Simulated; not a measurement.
# Stack of 1T-SnSe2 under 1T-ZnBr2, shifted by two thirds of the diagonal in a perpendicular field, part 2 of 2

What dipole does a perpendicular field induce in the stack of 1T-SnSe2 under 1T-ZnBr2, shifted by two thirds of the diagonal, and does the gap follow? A positive field points along +c.

Plane-wave DFT, PBE-D3(BJ), built-in PAW.

So far. Step 2 (Relaxing the slab): The lattice constant a goes from 3.592 to 3.790 Å.

## (3) Atoms held, field 0, start network

A sawtooth potential applies the field, turning back in the middle of the vacuum. With the dipole correction the typed value is the field outside the slab. The induced dipole is small, so the SCF threshold is tight.

The cell differs from the one that the last finished run ended in (c 47.187 → 27.954 Å).

input.yaml

```yaml
crystal:
  lattice:
    - [3.7898555204, 0.0, 0.0]
    - [-1.8949277602, 3.2821111573, 0.0]
    - [0.0, 0.0, 27.9535479158]
  atoms:
    - { symbol: Se, position: [0.6666666667, 0.3333333333, 0.3219627085] }
    - { symbol: Sn, position: [0.0, 0.0, 0.3796286815] }
    - { symbol: Se, position: [0.3333333333, 0.6666666667, 0.4372729875] }
    - { symbol: Br, position: [0.3333333333, 0.6666666667, 0.5725518895] }
    - { symbol: Zn, position: [0.6666666667, 0.3333333333, 0.6252431618] }
    - { symbol: Br, position: [0.0, 0.0, 0.6780372915] }
kpoints:
  mp_grid: { grid: [18, 18, 1] }
  band_path:
    path: [[0, 0, 0], [0.5, 0, 0], [0.33333333, 0.33333333, 0], [0, 0, 0]]
    npoints: 16
hamiltonian:
  xc: pbe
  dispersion: d3bj
scf:
  occupations: { method: fermi_dirac, width: 0.02585 }
  convergence: { dr2_threshold: 1.0e-10 }
efield:
  axis: 3
  dipole_correction: true
  ramp_position: 0.97
  ramp_width: 0.06
  amplitude: 0
output:
  dos: { projected: true, e_range: [-6, 5] }
  write_potential: true
  write_density: true
  volumetric_format: npy
  elf: true
```

Launch:

```console
$ dft run input.yaml --threads 4 --pin off --max-ram 6144MiB --backend cpu --events-out ev --progress --plain --runs-dir out
```

Numbers of over 12 decimals in the logs are rounded to 6 here.

The log of the run:

```text
[...]
Crystal: 6 atoms, lattice volume = 347.707 Å³
Basis set: ecut = 420 eV, 6813 PW (Γ)
Bands: 44, of which v1, the nominal top of the filled ones, is band 36 counted from 1 (35 counted from 0)
Symmetry: 6 space group operations
[...]
k-points: 37 of 324 (time reversal used)
[...]
SCF iter   1: F=—  HF=-25852.713526 eV  |F-HF|=—  |Δ(HF+E_count)|=         —  Δρ=8.87e-4  dr2=7.48e-3  ethr=1.77e-3  p=-0.009 e·Å  D=-4.88e-3 V/Å  ΔV_dip=0.14 eV  dr2_dipole=1.48e-3  V_vac-E_F(+/−)=5.56/5.43 eV  ⟨swp⟩=11.9  Hψ=8530  notcnv=0  defer=16
efield: sawtooth ramp at fractional position 0.9700 (set: `efield.ramp_position`, or a place that a band, a saddle search or an elastic batch's reference lends), width 0.0600; the density the first Hamiltonian is built on has a dipole p = -0.009 e·Å; the dipole correction subtracts the counter field D = -4.88e-3 V/Å, which shifts the + side's vacuum level by +0.14 eV against the − side's; the planar-averaged density in the ramp window peaks in size at 8.4e-6 e/Å³
[...]
SCF iter   2: F=—  HF=-25852.717494 eV  |F-HF|=—  |Δ(HF+E_count)|=   3.97e-3  Δρ=7.16e-4  dr2=1.05e-2  ethr=1.04e-5  p=0.009 e·Å  D=4.84e-3 V/Å  ΔV_dip=-0.14 eV  dr2_dipole=1.82e-3  V_vac-E_F(+/−)=5.43/5.56 eV  ⟨swp⟩=3.2  Hψ=3690  notcnv=0  defer=86
[...]
SCF iter  11: F=-25852.716810 eV  HF=-25852.716810 eV  |F-HF|=2.91e-11  |Δ(HF+E_count)|=  3.27e-11  Δρ=8.78e-8  dr2=2.45e-11  ethr=1.00e-12  p=0.004 e·Å  D=1.97e-3 V/Å  ΔV_dip=-0.05 eV  dr2_dipole=1.30e-12  V_vac-E_F(+/−)=5.45/5.50 eV  ⟨swp⟩=12.9  Hψ=5204  notcnv=0
SCF 1 converged in 11 iterations: F = -25852.716810 eV  dr2 = 2.45e-11
[...]
NSCF: frozen V_eff on 49 k-points
efield: sawtooth ramp at fractional position 0.9700 (kept from the solve that this one continues, or follows in the run), width 0.0600; the density the first Hamiltonian is built on has a dipole p = 0.004 e·Å; the dipole correction subtracts the counter field D = 1.97e-3 V/Å, which shifts the + side's vacuum level by -0.05 eV against the − side's; the planar-averaged density in the ramp window peaks in size at 5.3e-6 e/Å³
WARN: The output density's exchange-correlation potential varies sharply where the density is thin. Do not read a vacuum level from v_tot or v_xc, or from such a field of the output density. On a cell that repeats whose density bears no net charge and no dipole along the vacuum's axis use v_es (v_loc + v_h of the components); under efield.dipole_correction with no amplitude use v_es + v_field, which holds any externa [...]
SCF converged after 11 iterations
Free energy (F): -25852.716810 eV
[...]
Internal energy: -25852.716810 eV  (E = F + TS)
E sigma→0 (E₀):  -25852.716810 eV
Entropy (-TS):   -0.000000 eV (-0.000 meV/atom)
Fermi energy:    -0.057670 eV
Dipole field:    D = 0.001968 V/Å  (p = 0.003782 e·Å, saw-weighted, corrected)
Work function:   Φ+ = 5.4463 eV   Φ− = 5.5013 eV
Levels:          The Fermi level and band energies are counted from a zero that moves with the ramp; work functions are not
[...]
--- Band table (eV; the first three rows and the last of 37) ---
  k-point 0: bands = [... 32 lower, -0.8859, -0.8859, -0.4980, -0.4980, 1.1934, 1.9869, 2.7518, 3.8371, ... 4 higher]
  k-point 1: bands = [... 32 lower, -1.2112, -1.0029, -0.6782, -0.4620, 1.3963, 2.1056, 2.9854, 3.9825, ... 4 higher]
  k-point 2: bands = [... 32 lower, -1.6070, -1.2551, -1.1217, -0.4338, 1.7414, 2.3640, 3.3685, 4.1075, ... 4 higher]
  k-point 36: bands = [... 32 lower, -2.2962, -2.2198, -1.4340, -1.3602, 1.2731, 2.6215, 4.6412, 4.6434, ... 4 higher]
```

Elapsed: 58 s, on 4 threads of AMD EPYC (Zen 3), shared host; peak memory 1.1 GiB; 3.4 min of CPU time.

Reading the cycles: dr2 is the Hartree energy of the density residual (eV), the measure of convergence; HF is the Harris–Foulkes estimate of the energy, which meets the free energy F at convergence.

This step gave:

```yaml
dipole_along_the_normal: 0.003782 e·Å
gap_along_the_path: 0.7251 eV
smallest_direct_gap_along_the_path: 1.113 eV
step_between_the_vacuum_levels: -0.05500 eV
ionisation_energy_upper_face: 5.823 eV
electron_affinity_upper_face: 5.098 eV
ionisation_energy_lower_face: 5.878 eV
gap_the_smaller_of_path_and_mesh: 0.7240 eV
```

Running mean over a fixed 2.8 Å (it still follows the layers) of the planar mean; the ramp of the sawtooth is left out. The electron's electrostatic potential energy less the Fermi level by z:

| z (Å) | electron's electrostatic potential energy less the Fermi level (eV) |
| --- | --- |
| 3.5 | 5.50 |
| 4.0 | 5.50 |
| 4.5 | 5.50 |
| 5.0 | 5.50 |
| 5.5 | 5.49 |
| 6.0 | 5.46 |
| 6.5 | 5.31 |
| 7.0 | 4.68 |
| 7.5 | 3.41 |
| 8.0 | 1.91 |
| 8.5 | 0.205 |
| 9.0 | -1.35 |
| 9.5 | -2.35 |
| 10.0 | -3.01 |
| 10.5 | -3.31 |
| 11.0 | -3.20 |
| 11.5 | -2.70 |
| 12.0 | -1.86 |
| 12.5 | -0.586 |
| 13.0 | 1.10 |
| 13.5 | 2.56 |
| 14.0 | 3.36 |
| 14.5 | 2.33 |
| 15.0 | 0.0550 |
| 15.5 | -1.69 |
| 16.0 | -3.42 |
| 16.5 | -5.09 |
| 17.0 | -5.57 |
| 17.5 | -5.44 |
| 18.0 | -5.56 |
| 18.5 | -4.97 |
| 19.0 | -3.23 |
| 19.5 | -1.51 |
| 20.0 | 0.363 |
| 20.5 | 2.93 |
| 21.0 | 4.80 |
| 21.5 | 5.32 |
| 22.0 | 5.42 |
| 22.5 | 5.44 |
| 23.0 | 5.45 |
| 23.5 | 5.45 |
| 24.0 | 5.45 |
| 24.5 | 5.45 |

The density of states has structure finer than the step of the table below, so its rows give means over 0.25 eV, whole bins alone (the curve runs from -6 to 2.33 eV). Peaks (eV: height): -5.640: 8.75, -4.400: 5.72, -3.240: 9.37, -2.860: 11.9, -2.090: 13.0, -1.200: 20.0, -0.930: 7.44.

Table of density of states by energy, zero at the Fermi level of the run, which the smearing sets inside the gap; means over each step:

| energy (eV) | density of states (states/eV a cell) |
| --- | --- |
| -5.75 | 1.02 |
| -5.50 | 3.48 |
| -5.25 | 2.01 |
| -5.00 | 1.16 |
| -4.75 | 2.81 |
| -4.50 | 3.90 |
| -4.25 | 3.29 |
| -4.00 | 2.79 |
| -3.75 | 3.17 |
| -3.50 | 4.22 |
| -3.25 | 6.33 |
| -3.00 | 5.47 |
| -2.75 | 5.28 |
| -2.50 | 4.17 |
| -2.25 | 6.54 |
| -2.00 | 8.49 |
| -1.75 | 5.39 |
| -1.50 | 3.66 |
| -1.25 | 5.95 |
| -1.00 | 3.98 |
| -0.75 | 2.77 |
| -0.50 | 1.55 |
| -0.25 | 0.00954 |
| 0.00 | 0 |
| 0.25 | 0.0197 |
| 0.50 | 0.637 |
| 0.75 | 0.759 |
| 1.00 | 0.950 |
| 1.25 | 1.90 |
| 1.50 | 1.61 |
| 1.75 | 1.40 |
| 2.00 | 1.59 |

Projected DOS per atom over height of the atomic layer and energy from the Fermi level. Layers: Se Sn Se Br Zn Br from below.

Values in states/eV, 22 rows by 6 columns, each cell a mean:
```
0.02 0.03 0.02 0.22 0.72 0.22
0.41 0.50 0.41 0.04 0.14 0.04
0.60 0.66 0.60 0.00 0.01 0.00
0.32 0.36 0.32 0.00 0.00 0.00
0.22 0.25 0.22 0.00 0.00 0.00
0.04 0.05 0.04 0.00 0.00 0.00
0.00 0.00 0.00 0.00 0.00 0.00
0.66 0.02 0.64 0.00 0.00 0.00
1.74 0.09 1.74 0.04 0.00 0.01
2.04 0.18 2.15 0.14 0.01 0.06
1.22 0.21 1.15 0.98 0.09 0.99
0.68 0.26 0.50 3.03 0.27 3.23
0.66 0.37 0.66 1.70 0.12 1.80
1.12 0.68 1.14 0.99 0.05 1.08
0.77 0.56 0.80 1.89 0.07 1.82
0.53 0.46 0.56 1.22 0.06 1.17
0.42 0.38 0.44 0.77 0.06 0.74
0.51 0.52 0.53 0.89 0.07 0.86
0.46 0.51 0.47 0.74 0.03 0.73
0.05 0.06 0.05 0.52 0.38 0.51
0.00 0.00 0.00 1.02 1.17 0.98
0.00 0.00 0.00 0.20 0.28 0.19
```
Columns: height of the atomic layer (Å) from 9 to 19.0 (not evenly spaced); rows upwards: energy from the Fermi level (eV) from -5.96 to 2.32.

Electronic bands along the path, in eV, zero at the Fermi level of the run, which the smearing sets inside the gap:

| point | band 33 | band 34 | band 35 | band 36 | band 37 | band 38 | band 39 | band 40 |
| --- | --- | --- | --- | --- | --- | --- | --- | --- |
| Γ | -0.83 | -0.83 | -0.44 | -0.44 | 1.25 | 2.04 | 2.81 | 3.89 |
| halfway | -1.93 | -1.69 | -1.30 | -0.51 | 1.46 | 2.66 | 3.73 | 4.73 |
| M | -2.05 | -1.81 | -1.21 | -0.77 | 0.35 | 1.87 | 3.66 | 4.75 |
| halfway | -2.19 | -2.04 | -1.35 | -1.18 | 1.11 | 2.38 | 4.59 | 4.74 |
| K | -2.24 | -2.16 | -1.38 | -1.30 | 1.33 | 2.68 | 4.70 | 4.70 |
| halfway | -2.05 | -1.82 | -1.38 | -0.94 | 1.81 | 2.83 | 4.30 | 4.63 |
| Γ | -0.83 | -0.83 | -0.44 | -0.44 | 1.25 | 2.04 | 2.81 | 3.89 |

ELF in the ca plane at fractional y = 0.000, with atoms of Sn and Br within 0.2 Å of it. It is the smooth field of the valence electrons, not physical close to the nuclei.

Values, 6 rows by 16 columns, each cell a mean:
```
0.00 0.01 0.07 0.24 0.11 0.22 0.15 0.03 0.01 0.04 0.05 0.26 0.66 0.61 0.70 0.15
0.01 0.13 0.42 0.47 0.27 0.37 0.49 0.22 0.05 0.41 0.41 0.16 0.64 0.76 0.42 0.05
0.03 0.33 0.70 0.64 0.24 0.46 0.71 0.45 0.12 0.71 0.68 0.16 0.17 0.16 0.04 0.00
0.02 0.28 0.65 0.62 0.26 0.46 0.68 0.40 0.10 0.66 0.64 0.15 0.28 0.35 0.12 0.01
0.01 0.07 0.27 0.38 0.25 0.32 0.35 0.13 0.03 0.25 0.26 0.18 0.74 0.82 0.55 0.08
0.00 0.01 0.04 0.22 0.06 0.19 0.11 0.01 0.00 0.02 0.02 0.29 0.55 0.47 0.73 0.16
```
Columns run along c (16.0 Å, from fractional 0.22 to 0.79 of the cell), rows up along a (3.8 Å). Atoms in or near the plane, at fractional coordinates: Sn at (0.38, 0.00), Br at (0.68, 0.00).

Electrostatic potential energy in the ca plane at fractional y = 0.000, with atoms of Sn and Br within 0.2 Å of it. With pseudopotentials it is smooth inside the atoms' cores, unlike the true potential.

Ten even steps from '0' (-29 eV) to '9' (5 eV), each cell a mean:
```
99999999973699637999999999999999840000599999
99999999986344358999999999999999873003899999
99999999887655678899999999999988887678999999
99999998888888888889999999888888888999999999
99999988778888887788999999877887788999999999
99999998788888888789999999888887888999999999
99999998888766788889999999988888888888999999
99999999987433468999999999999999886336899999
99999999974488447999999999999999860000699999
99999999873799737899999999999999830000489999
```
Columns run along c (16.0 Å, from fractional 0.22 to 0.79 of the cell; values clipped at the 3rd and 97th percentile), rows up along a (3.8 Å). Atoms in or near the plane, at fractional coordinates: Sn at (0.38, 0.00), Br at (0.68, 0.00).

Valence density in the ca plane at fractional y = 0.000, with atoms of Sn and Br within 0.2 Å of it. It is the smooth field of the valence electrons, not physical close to the nuclei.

Values in units of 1e0 e/Å³, 6 rows by 16 columns, each cell a mean:
```
0.0 0.0 0.0 0.0 0.0 0.0 0.0 0.2 4.0 2.9 0.1 0.0 0.0 0.0 0.0 0.1
0.0 0.0 0.0 0.0 0.0 0.0 0.1 0.2 0.4 0.4 0.2 0.1 0.0 0.1 0.2 0.1
0.0 0.0 0.0 0.0 0.0 0.0 0.1 0.3 0.2 0.2 0.3 0.1 0.0 0.2 0.4 0.2
0.0 0.0 0.0 0.0 0.0 0.0 0.1 0.3 0.2 0.2 0.3 0.1 0.0 0.1 0.3 0.2
0.0 0.0 0.0 0.0 0.0 0.0 0.1 0.2 0.9 0.7 0.2 0.0 0.0 0.0 0.1 0.1
0.0 0.0 0.0 0.0 0.0 0.0 0.0 0.2 6.1 4.4 0.1 0.0 0.0 0.0 0.0 0.1
```
Columns run along c (16.0 Å, from fractional 0.06 to 0.64 of the cell), rows up along a (3.8 Å). Atoms in or near the plane, at fractional coordinates: Sn at (0.38, 0.00).

The gap is 0.72 eV, with the valence edge 5.82 eV and the conduction edge 5.10 eV under the upper vacuum level.

## (4) Single point, field 0.1 V/Å

input.yaml, as its differences from that of step 3:

```diff
@@ -26,7 +26,6 @@
   dipole_correction: true
-  ramp_position: 0.97
-  ramp_width: 0.06
-  amplitude: 0
+  ramp_position: 0.9606
+  ramp_width: 0.0787
+  amplitude: 0.1
 output:
-  dos: { projected: true, e_range: [-6, 5] }
   write_potential: true
@@ -34,2 +33 @@
   volumetric_format: npy
-  elf: true
```

The log of the run:

```text
[...]
Crystal: 6 atoms, lattice volume = 347.707 Å³
Basis set: ecut = 420 eV, 6813 PW (Γ)
Bands: 44, of which v1, the nominal top of the filled ones, is band 36 counted from 1 (35 counted from 0)
Symmetry: 6 space group operations
[...]
k-points: 37 of 324 (time reversal used)
[...]
k-point 0: bands = [... 32 lower, -0.9834, -0.9834, -0.5958, -0.5958, 1.1081, 2.0601, 2.6558, 3.9250, ... 4 higher]
  k-point 1: bands = [... 32 lower, -1.3073, -1.1004, -0.7758, -0.5598, 1.3114, 2.1788, 2.8886, 4.0129, ... 4 higher]
  k-point 2: bands = [... 32 lower, -1.6058, -1.3524, -1.2174, -0.5315, 1.6533, 2.4399, 3.2704, 4.0044, ... 4 higher]
  k-point 36: bands = [... 32 lower, -2.2348, -2.1240, -1.5369, -1.4370, 1.1754, 2.7067, 4.5470, 4.5472, ... 4 higher]
[key lines of the parts left out:]
SCF converged after 13 iterations
Free energy (F): -25852.720624 eV
Fermi energy:    -0.155170 eV
Dipole field:    D = 0.037728 V/Å  (p = 0.072497 e·Å, saw-weighted, corrected)
```

It took 59 s on 4 threads; peak memory 1.1 GiB; 3.6 min of CPU time.

The dipole is 0.0725 e·Å, 0.0687 e·Å from its value without field, and the gap 0.724 eV.

## (5) Single point, field -0.1 V/Å

input.yaml, as its differences from that of step 4:

```diff
@@ -28,3 +28,3 @@
   ramp_width: 0.0787
-  amplitude: 0.1
+  amplitude: -0.1
 output:
```

The log of the run:

```text
[...]
Crystal: 6 atoms, lattice volume = 347.707 Å³
Basis set: ecut = 420 eV, 6813 PW (Γ)
Bands: 44, of which v1, the nominal top of the filled ones, is band 36 counted from 1 (35 counted from 0)
Symmetry: 6 space group operations
[...]
k-points: 37 of 324 (time reversal used)
[...]
k-point 0: bands = [... 32 lower, -0.7893, -0.7893, -0.4005, -0.4005, 1.2703, 1.9187, 2.8477, 3.7477, ... 4 higher]
  k-point 1: bands = [... 32 lower, -1.1154, -0.9061, -0.5810, -0.3646, 1.4714, 2.0392, 3.0818, 3.8954, ... 4 higher]
  k-point 2: bands = [... 32 lower, -1.5281, -1.1584, -1.0257, -0.3365, 1.8203, 2.2942, 3.4658, 4.1857, ... 4 higher]
  k-point 36: bands = [... 32 lower, -2.3623, -2.3162, -1.3315, -1.2796, 1.3702, 2.5351, 4.7342, 4.7376, ... 4 higher]
[key lines of the parts left out:]
SCF converged after 13 iterations
Free energy (F): -25852.719866 eV
Fermi energy:    0.039325 eV
Dipole field:    D = -0.033771 V/Å  (p = -0.064893 e·Å, saw-weighted, corrected)
```

Run time: 54 s. Hardware: 4 threads; peak memory 1.1 GiB.

The dipole is -0.0649 e·Å, -0.0687 e·Å from its value without field, and the gap 0.723 eV.

## (6) Response, atoms held

This step: plane-wave DFT, PBE-D3(BJ), built-in PAW; response to a field along the normal, atoms held.

The dipoles give the slope, and the difference of two potentials shows where the field is screened.

This step gave:

| Quantity | Value |
| --- | --- |
| equivalent conductor thickness p/(ε₀AE) | 9.993 Å |
| distance between the outer atoms | 9.954 Å |

Table of dipole of the cell by applied field:

| applied field (V/Å) | dipole of the cell (e·Å) |
| --- | --- |
| -0.1000 | -0.0649 |
| 0.0000 | 0.00378 |
| 0.1000 | 0.0725 |

Local field over the applied field, running mean. From the potentials at -0.1 and 0.1 V/Å; running mean over 2.8 Å. Local field over applied field against z:

| z (Å) | local field over applied field |
| --- | --- |
| 5 | 0.995 |
| 6 | 0.959 |
| 7 | 0.784 |
| 8 | 0.466 |
| 9 | 0.173 |
| 10 | 0.0561 |
| 11 | 0.0459 |
| 12 | 0.124 |
| 13 | 0.349 |
| 14 | 0.515 |
| 15 | 0.434 |
| 16 | 0.233 |
| 17 | 0.146 |
| 18 | 0.151 |
| 19 | 0.259 |
| 20 | 0.527 |
| 21 | 0.825 |
| 22 | 0.972 |
| 23 | 0.997 |

Electrons, planar mean, per unit field. The induced electron density by z:

| z (Å) | induced electron density (e/Å³ per V/Å) |
| --- | --- |
| 5 | 1.7e-5 |
| 6 | 1.6e-4 |
| 7 | 0.00114 |
| 8 | 0.00355 |
| 9 | 9.2e-4 |
| 10 | -0.00102 |
| 11 | 8.3e-4 |
| 12 | -6.4e-4 |
| 13 | -0.00304 |
| 14 | -6.6e-4 |
| 15 | 0.00324 |
| 16 | 7.8e-4 |
| 17 | -0.00135 |
| 18 | 0.00137 |
| 19 | -9.4e-4 |
| 20 | -0.00351 |
| 21 | -8.5e-4 |
| 22 | -9.7e-5 |
| 23 | -8.2e-6 |

The smaller of the gaps on the path and on the k-mesh, counted as 0 under 0.03 eV. The gap stays at 0.724 eV for applied field from -0.1 to 0.1 V/Å.

By hand: between -0.1 and 0.1 V/Å the dipole changes by 0.1374 e·Å, a slope of 0.6870 e·Å²/V. A perfect conductor of thickness t has p = ε₀AEt, so t = 180.95 × 0.6870 / 12.439 = 9.99 Å (e/ε₀ = 180.95 V·Å, A in Å²).

The induced dipole is that of a conductor 9.99 Å thick.

## (7) Summary of results

```json
{
 "gap without field": "0.724 eV",
 "ionisation energy, upper face": "5.82 eV",
 "electron affinity, upper face": "5.10 eV",
 "step between the vacuum levels": "-0.0550 eV",
 "equivalent conductor thickness, atoms held": "9.99 Å"
}
```

**Reading.** The induced dipole equals that of a perfect conductor 9.99 Å thick, while the outer atoms lie 9.95 Å apart; an out-of-plane ε follows only once a thickness t is chosen, by 1 − 1/ε = 9.99 Å / t. The two faces differ: the vacuum level above lies 0.05 eV lower than the one below. The gap stays within 0.01 eV of 0.72 eV over the fields run, up to 0.1 V/Å in size. Semilocal functionals give gaps that are too small, and excitons are not included. Spin-orbit coupling is left out, which matters for the bands of elements this heavy.

[Logs are printed without paths, hosts, clocks, repeated set-up lines and the standing remarks that a program may print on its own settings, such as how far it seeks lower states.]

[Hosts, paths, dates, database ids (printed as entryN), source tags and the programs' standing remarks are cut or masked in the printed files.]

[Maps of the electrostatic potential energy from the program leave out the sawtooth potential of an applied field or a dipole correction, so their vacuum need not be flat; planar profiles and work functions include it.]

[The density of states shown here was stored with 400 of the rows of the run's finer table, so its peaks can read low, often by over a quarter, or be missed, and its means over a window can be off by a tenth or more.]
